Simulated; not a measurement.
# Y2ScSi6 (Y on 67 % of the Sc sites, one arrangement): spectral function in the small cell's zone, part 3 of 4

Wanted: the spectral function A(k,E) of Y2ScSi6 (Y on 67 % of the Sc sites, one arrangement) along the parent's path.

DFT, PBE, plane-wave PAW, default files, scalar-relativistic.

So far: Set-up; Relaxation; Unfolding onto the small cell.

The structure was built from a prototype and need not be the compound's stable phase.

**3. Unfolding onto the small cell (continued)**

The broadened DOS, unweighted empty DOS by E, zero at the Fermi level; read off at these points:

```csv
E (eV),"broadened DOS, unweighted empty DOS (states/eV/cell)"
-0.93,1.1e-4
-0.82,7.8e-4
-0.72,0.00431
-0.62,0.0197
-0.53,0.0746
-0.42,0.234
-0.33,0.610
-0.23,1.33
-0.12,2.46
-0.03,3.88
0.07,5.31
0.17,6.45
0.28,7.18
0.38,7.59
0.47,7.84
0.57,8.09
0.68,8.38
0.78,8.73
0.88,9.17
0.97,9.73
1.07,10.4
1.18,11.3
1.27,12.2
1.38,13.0
1.48,13.7
1.57,14.3
1.68,14.9
1.77,15.5
1.88,16.2
```

The spectra weight each projected shell by its atomic cross section (Dirac–Hartree–Slater) and angular factor, for linear light with the analyser at 30° from the polarisation. Broadening, on top of any smearing of the DOS itself: a Gaussian of 0.3 eV and a Lorentzian of 0.2 eV plus 0.08 times the binding energy (full widths), Fermi edge at 300 K. Curves are cut 10 eV under the photon energy, above any shell that the free atom's threshold puts out of reach, or at the lower edge of the window: 11.2 eV at 21.2 eV, 30 eV at 100 eV, 30 eV at 900 eV, 30 eV at 1486.7 eV and 30 eV at 5950 eV. A star in tables and legends marks shells that hold the states left over by the projection (1.2 % of the filled ones), a stand-in for orbitals that the files don't project on. Dipole terms alone, which is rough above 3 keV; no background, satellites or final-state effects.

How the area divides among the shells (%):

```csv
shell,21.2 eV,100 eV,900 eV,1486.7 eV,5950 eV
Sc 3p,0.0,22.5,21.8,17.0,7.4
Sc 3d,18.1,16.7,0.5,0.2,0.0
Si 3s,3.1,15.2,10.1,10.5,13.0
Si 3p,8.9,34.3,5.7,3.5,0.9
Y 4p,0.0,9.2,54.4,63.3,75.6
Y 4d,69.3,1.5,6.7,4.7,1.3
```

States with weight above 0.08 nearest the zero at Γ of the zone, within the window kept, -9.0 to 2.7 eV (levels that the program groups as degenerate share a row):

| E (eV) | weight, total |
| --- | --- |
| -3.44 | 0.97 |
| -3.44 | 0.99 |
| -3.28 | 0.98 |
| -2.04 | 0.97 |
| 0.38 | 0.99 |
| 1.10 | 0.94 |
| 1.15 | 0.96 |
| 2.04 | 0.77 |
| 2.06 | 0.81 |
| 2.65 | 0.57 |

States with weight above 0.08 nearest the zero at M of the zone, within the window kept, -9.0 to 2.7 eV (levels that the program groups as degenerate share a row):

| E (eV) | weight, total |
| --- | --- |
| -4.30 | 0.97 |
| -3.34 | 0.98 |
| -2.74 | 0.98 |
| 0.38 | 0.98 |
| 1.05 | 0.92 |
| 1.90 | 0.09 |
| 2.27 | 0.90 |
| 2.61 | 0.86 |

States with weight above 0.08 nearest the zero at K of the zone, within the window kept, -9.0 to 2.7 eV (levels that the program groups as degenerate share a row):

| E (eV) | weight, total |
| --- | --- |
| -2.37 | 0.50 |
| -2.29 | 0.49 |
| -2.29 | 0.49 |
| 0.73 | 0.44 |
| 0.77 | 0.47 |
| 0.84 | 0.47 |
| 0.85 | 0.48 |
| 1.35 | 0.42 |
| 1.50 | 0.34 |
| 1.67 | 0.12 |

States with weight above 0.08 nearest the zero at A of the zone, within the window kept, -9.0 to 2.7 eV (levels that the program groups as degenerate share a row):

| E (eV) | weight, total |
| --- | --- |
| -6.79 | 0.98 |
| -2.67 | 0.99 |
| -2.67 | 0.99 |
| -1.02 | 0.97 |
| -1.01 | 0.97 |
| 0.47 | 0.91 |
| 0.47 | 0.93 |
| 1.54 | 0.99 |
| 1.90 | 0.80 |

The largest force component on a free atom is 0.010 eV/Å, so the atoms are at rest for these settings too. At the Fermi level the DOS is 9.39 states/eV a cell, and on the broadened curves Si 3p holds 36 % of the total there.

**4. Before relaxation**

The unrelaxed cell shows how much of the result comes from relaxation.

File input.yaml:

```yaml
crystal:
  lattice:
    - [5.668125, 3.2724934946, 0.0]
    - [5.668125, -3.2724934946, -4.03875]
    - [-5.668125, 3.2724934946, -4.03875]
  atoms:
    - { symbol: "Y", position: [0.0, 0.5, 0.5] }
    - { symbol: Sc, position: [0.0, 0.0, 0.0] }
    - { symbol: "Y", position: [0.3333333333, 0.1666666667, 0.8333333333] }
    - { symbol: "Y", position: [0.3333333333, 0.6666666667, 0.3333333333] }
    - { symbol: Sc, position: [0.6666666667, 0.3333333333, 0.6666666667] }
    - { symbol: "Y", position: [0.6666666667, 0.8333333333, 0.1666666667] }
    - { symbol: Si, position: [0.3333333333, 0.25, 0.25] }
    - { symbol: Si, position: [0.3333333333, 0.75, 0.75] }
    - { symbol: Si, position: [0.6666666667, 0.9166666667, 0.5833333333] }
    - { symbol: Si, position: [0.6666666667, 0.4166666667, 0.0833333333] }
    - { symbol: Si, position: [0.0, 0.0833333334, 0.4166666666] }
    - { symbol: Si, position: [0.0, 0.5833333333, 0.9166666667] }
    - { symbol: Si, position: [0.3333333333, 0.0833333333, 0.4166666667] }
    - { symbol: Si, position: [0.3333333333, 0.5833333333, 0.9166666667] }
    - { symbol: Si, position: [0.6666666667, 0.75, 0.75] }
    - { symbol: Si, position: [0.6666666667, 0.25, 0.25] }
    - { symbol: Si, position: [0.0, 0.9166666667, 0.5833333333] }
    - { symbol: Si, position: [0.0, 0.4166666666, 0.0833333333] }
kpoints:
  mp_grid: { grid: [6, 6, 6] }
scf:
  occupations: { method: fermi_dirac, width: 0.05 }
  n_extra_bands: 20
hamiltonian:
  xc: pbe
  pseudopotentials: { kind: paw }
output:
  forces: true
  stress: true
  efg: { contact_densities: true }
  dos:
    projected:
      site_lists:
        Y1: [0, 5]
        Sc2: [1, 4]
        Y3: [2]
        Y4: [3]
        Si7: [6, 7, 10, 11, 12, 13, 14, 15]
        Si9: [8, 9, 16, 17]
    de: 0.05
    e_range: [-30, 12]
    method: { smearing: { sigma: 0.1, scheme: gaussian } }
  eigenstates:
    kpoints:
      - [0.0, 0.0, 0.0]
      - [0.125, 0.0625, -0.0625]
      - [0.25, 0.125, -0.125]
      - [0.375, 0.1875, -0.1875]
      - [0.5, 0.25, -0.25]
      - [-0.375, 0.3125, -0.3125]
      # [... 30 more points ...]
      - [-7.5e-07, -0.375, 0.375]
      - [-1.0e-06, -0.5, -0.5]
    e_range: [-9.0, 4.0]
    unfold: { supercell_matrix: [[2, 1, 0], [1, -1, -1], [-1, 1, -1]] }
```

The run is started by

```console
> dft run input.yaml --threads 4 --pin off --max-ram 12288MiB --backend cpu --events-out ev --progress --plain --runs-dir out
```

Numbers of over 12 decimals in the logs are rounded to 6 here.

Log:

```text
[...]
Crystal: 18 atoms, lattice volume = 299.658 Å³
Basis set: ecut = 420 eV, 5829 PW (Γ), exchange–correlation on 90×108×108 points (8 copies of the dense FFT grid, shifted against one another)
Bands: 77, of which v1, the nominal top of the filled ones, is band 57 counted from 1 (56 counted from 0)
Symmetry: 8 space group operations
[...]
k-points: 46 of 216
[...]
SCF iter   1: F=—  HF=-27301.599354 eV  |F-HF|=—  |Δ(HF+E_count)|=         —  Δρ=1.43e-3  dr2=5.99e-3  ethr=1.77e-3  ⟨swp⟩=6.9  Hψ=16938  notcnv=0  defer=66
[...]
SCF iter   6: F=-27301.596887 eV  HF=-27301.596887 eV  |F-HF|=3.71e-8  |Δ(HF+E_count)|=   4.90e-8  Δρ=3.21e-6  dr2=5.18e-8  ethr=8.77e-11  ⟨swp⟩=12.2  Hψ=15772  notcnv=0
SCF 1 converged in 6 iterations: F = -27301.596887 eV  dr2 = 5.18e-8
[...]
SCF converged after 6 iterations
Free energy (F): -27301.596887 eV
[...]
Internal energy: -27301.519172 eV  (E = F + TS)
E sigma→0 (E₀):  -27301.558029 eV
Entropy (-TS):   -0.077715 eV (-4.318 meV/atom)
Fermi energy:    12.360757 eV
[...]
--- Forces (eV/Å), atoms counted from 1 ---
  atom   1  Y     -0.03204013     0.05549513     0.00000000
  atom   2  Sc     0.02789224    -0.04831078    -0.00000000
  atom   3  Y     -0.00000000     0.00000000    -0.00000000
  atom   4  Y     -0.00000000     0.00000000     0.00000000
  atom   5  Sc    -0.02789224     0.04831078     0.00000000
  atom   6  Y      0.03204013    -0.05549513    -0.00000000
  atom   7  Si    -0.16055326     0.08509016     0.01219850
  atom   8  Si    -0.16055326     0.08509016    -0.01219850
  atom   9  Si     0.14839914     0.08567828    -0.35018001
  atom  10  Si     0.14839914     0.08567828     0.35018001
  atom  11  Si    -0.00658639    -0.18158828    -0.01219850
  atom  12  Si    -0.00658639    -0.18158828     0.01219850
  atom  13  Si     0.16055326    -0.08509016    -0.01219850
  atom  14  Si     0.16055326    -0.08509016     0.01219850
  atom  15  Si     0.00658639     0.18158828    -0.01219850
  atom  16  Si     0.00658639     0.18158828     0.01219850
  atom  17  Si    -0.14839914    -0.08567828    -0.35018001
  atom  18  Si    -0.14839914    -0.08567828     0.35018001
  max |Σ_I F_I| component: 8.33e-17 eV/Å
--- Stress (GPa, compression-positive) ---
       23.449736       0.081185      -0.000000
        0.081185      23.355992       0.000000
       -0.000000       0.000000       2.009920
  P = ⅓ Tr σ = 16.2719 GPa (162.719 kbar)
[...]
atom   1  Y  V_zz =    -0.298506   η = 0.7529   by run symmetry: allowed
            electrostatic potential = -5717.880413 V   contact ρ = 443884.760409 e/Å³
  atom   2  Sc V_zz =    -0.545217   η = 0.0066   by run symmetry: allowed
            electrostatic potential = -2372.033313 V   contact ρ = 48552.348501 e/Å³
  atom   3  Y  V_zz =    -0.439426   η = 0.3093   by run symmetry: allowed
            electrostatic potential = -5717.868403 V   contact ρ = 443884.567488 e/Å³
  atom   4  Y  V_zz =    -0.174693   η = 0.2564   by run symmetry: allowed
            electrostatic potential = -5717.862445 V   contact ρ = 443884.437800 e/Å³
  atom   5  Sc V_zz =    -0.545217   η = 0.0066   by run symmetry: allowed
            electrostatic potential = -2372.033313 V   contact ρ = 48552.348501 e/Å³
  atom   6  Y  V_zz =    -0.298506   η = 0.7529   by run symmetry: allowed
            electrostatic potential = -5717.880413 V   contact ρ = 443884.760409 e/Å³
  atom   7  Si V_zz =    +0.570619   η = 0.6949   by run symmetry: allowed
            electrostatic potential = -1364.762590 V   contact ρ = 12809.375854 e/Å³
  atom   8  Si V_zz =    +0.570619   η = 0.6949   by run symmetry: allowed
            electrostatic potential = -1364.762590 V   contact ρ = 12809.375854 e/Å³
  atom   9  Si V_zz =    -0.453401   η = 0.1251   by run symmetry: allowed
            electrostatic potential = -1364.759906 V   contact ρ = 12809.364235 e/Å³
  atom  10  Si V_zz =    -0.453401   η = 0.1251   by run symmetry: allowed
            electrostatic potential = -1364.759906 V   contact ρ = 12809.364235 e/Å³
  atom  11  Si V_zz =    +0.570619   η = 0.6949   by run symmetry: allowed
            electrostatic potential = -1364.762590 V   contact ρ = 12809.375854 e/Å³
  atom  12  Si V_zz =    +0.570619   η = 0.6949   by run symmetry: allowed
            electrostatic potential = -1364.762590 V   contact ρ = 12809.375854 e/Å³
  atom  13  Si V_zz =    +0.570619   η = 0.6949   by run symmetry: allowed
            electrostatic potential = -1364.762590 V   contact ρ = 12809.375854 e/Å³
  atom  14  Si V_zz =    +0.570619   η = 0.6949   by run symmetry: allowed
            electrostatic potential = -1364.762590 V   contact ρ = 12809.375854 e/Å³
  atom  15  Si V_zz =    +0.570619   η = 0.6949   by run symmetry: allowed
            electrostatic potential = -1364.762590 V   contact ρ = 12809.375854 e/Å³
  atom  16  Si V_zz =    +0.570619   η = 0.6949   by run symmetry: allowed
            electrostatic potential = -1364.762590 V   contact ρ = 12809.375854 e/Å³
  atom  17  Si V_zz =    -0.453401   η = 0.1251   by run symmetry: allowed
            electrostatic potential = -1364.759906 V   contact ρ = 12809.364235 e/Å³
  atom  18  Si V_zz =    -0.453401   η = 0.1251   by run symmetry: allowed
            electrostatic potential = -1364.759906 V   contact ρ = 12809.364235 e/Å³
--- Band table (eV; the first three rows and the last of 46) ---
  k-point 0: bands = [... 53 lower, 10.6216, 12.0228, 12.7437, 12.9469, 13.0055, 13.0799, 13.1070, 13.2032, ... 16 higher]
  k-point 1: bands = [... 53 lower, 11.0142, 11.9948, 12.8004, 12.8505, 12.9151, 12.9310, 13.0584, 13.1377, ... 16 higher]
  k-point 2: bands = [... 53 lower, 11.5193, 12.1359, 12.1618, 12.4816, 12.8736, 12.9203, 13.0199, 13.0617, ... 16 higher]
  k-point 45: bands = [... 53 lower, 10.8296, 12.0679, 12.1656, 12.4438, 12.5069, 12.6422, 12.7004, 13.1773, ... 16 higher]
```

Elapsed: 47 s, on 4 threads of Arm Neoverse V1, shared host; peak memory 1.4 GiB.

This step gave:

- free energy: -27301.5969 eV
- energy at zero smearing: -27301.5580 eV
- smearing term TS: 0.07772 eV
- Fermi energy: 12.36 eV
- pressure: 16.27 GPa
- DOS at the Fermi level: 9.506 states/eV/cell

A(k,E), total over k along the path and E. Zero: Fermi level.

Ten even steps from '0' (0.01 eV⁻¹) to '9' (3.65 eV⁻¹), each cell a mean:
```
333334541112233347100132433222
677423332111215752313533421231
555652123200223441455213200022
541364203411276754393243000121
333323201343532247525621000100
001000112022200002611251222200
000000010004100002363553211000
000000040021210001025212000000
122100002120023211000001100000
321321112400001220001000200000
110123213221000111267400020001
854333330013334686621320012356
444321100000014543000032004531
011123200000022101000012222000
010000110000211001100011253200
002000000001101000200001200220
000000020002020000010004100023
000200001020100000021132000000
000000002310100000002200200000
000110000001100000000000010000
000010000002000000000000011000
000010000020000000000000003310
```
Columns: k along the path (Å⁻¹) from 0 to 4.91 (not evenly spaced); rows upwards: E (eV) from -8.7 to 2.68.

Peaks of A(k,E) at the labelled points: for each region the eleven nearest the zero at most, each over 6 % of that point's highest, and the highest may be left out; weight and spread sum the levels within three half widths or 0.3 eV, so near peaks share levels. Peaks of the spectral function:

| point | weight on | E (eV) | A (1/eV) | weight near the peak | rms spread of levels (eV) |
| --- | --- | --- | --- | --- | --- |
| Γ | total | -3.4 | 5.247 | 2.986 | 0.096 |
| Γ | total | -2.04 | 2.189 | 0.995 | 0.03 |
| Γ | total | 0.38 | 2.366 | 1.09 | 0.093 |
| Γ | total | 1.16 | 4.3 | 2.061 | 0.103 |
| Γ | total | 2.02 | 3.739 | 1.728 | 0.075 |
| Γ | total | 2.68 | 1.995 | 1.447 | 0.237 |
| M | total | -4.3 | 2.173 | 0.989 | 0 |
| M | total | -3.34 | 2.305 | 1.009 | 0.016 |
| M | total | -2.74 | 2.237 | 0.98 | 0.001 |
| M | total | 0.38 | 2.355 | 1.068 | 0.027 |
| M | total | 1.02 | 2.16 | 0.955 | 0.053 |
| M | total | 2.26 | 2.254 | 1.864 | 0.239 |
| M | total | 2.68 | 2.494 | 2.5 | 0.287 |
| K | total | -7 | 2.108 | 0.994 | 0.008 |
| K | total | -2.32 | 3.685 | 1.981 | 0.06 |
| K | total | 0.8 | 3.556 | 1.9 | 0.08 |
| K | total | 1.34 | 1.624 | 0.994 | 0.128 |
| K | total | 1.5 | 1.585 | 0.994 | 0.128 |
| K | total | 2.4 | 0.42 | 0.257 | 0.2 |
| A | total | -6.8 | 2.12 | 0.994 | 0.003 |
| A | total | -2.68 | 4.308 | 2.006 | 0.003 |
| A | total | -1.02 | 4.243 | 1.962 | 0.016 |
| A | total | 0.48 | 4.067 | 1.901 | 0.028 |
| A | total | 1.56 | 2.544 | 1.828 | 0.171 |
| A | total | 1.88 | 2.141 | 1.847 | 0.182 |
| L | total | -8.46 | 2.112 | 0.993 | 0 |
| L | total | -4.9 | 2.016 | 0.997 | 0.054 |
| L | total | -3.68 | 3.714 | 1.984 | 0.083 |
| L | total | -0.34 | 2.119 | 0.987 | 0 |
| L | total | 2.28 | 1.42 | 1.048 | 0.226 |
| L | total | 2.68 | 1.232 | 1.245 | 0.293 |
| H | total | -5.88 | 1.699 | 0.99 | 0.075 |
| H | total | -3.4 | 2.781 | 1.973 | 0.114 |
| H | total | -3.22 | 2.788 | 1.973 | 0.114 |
| H | total | 0.92 | 0.978 | 0.829 | 0.233 |
| H | total | 1.32 | 1.18 | 1.001 | 0.245 |
| H | total | 2.24 | 0.694 | 0.276 | 0.185 |

[end of part 3 of 4]

[Logs are printed without paths, hosts, clocks, repeated set-up lines and the standing remarks that a program may print on its own settings, such as how far it seeks lower states.]

[Hosts, paths, dates, database ids (printed as entryN), source tags and the programs' standing remarks are cut or masked in the printed files.]

[Maps of the electrostatic potential energy from the program leave out the sawtooth potential of an applied field or a dipole correction, so their vacuum need not be flat; work functions include it.]
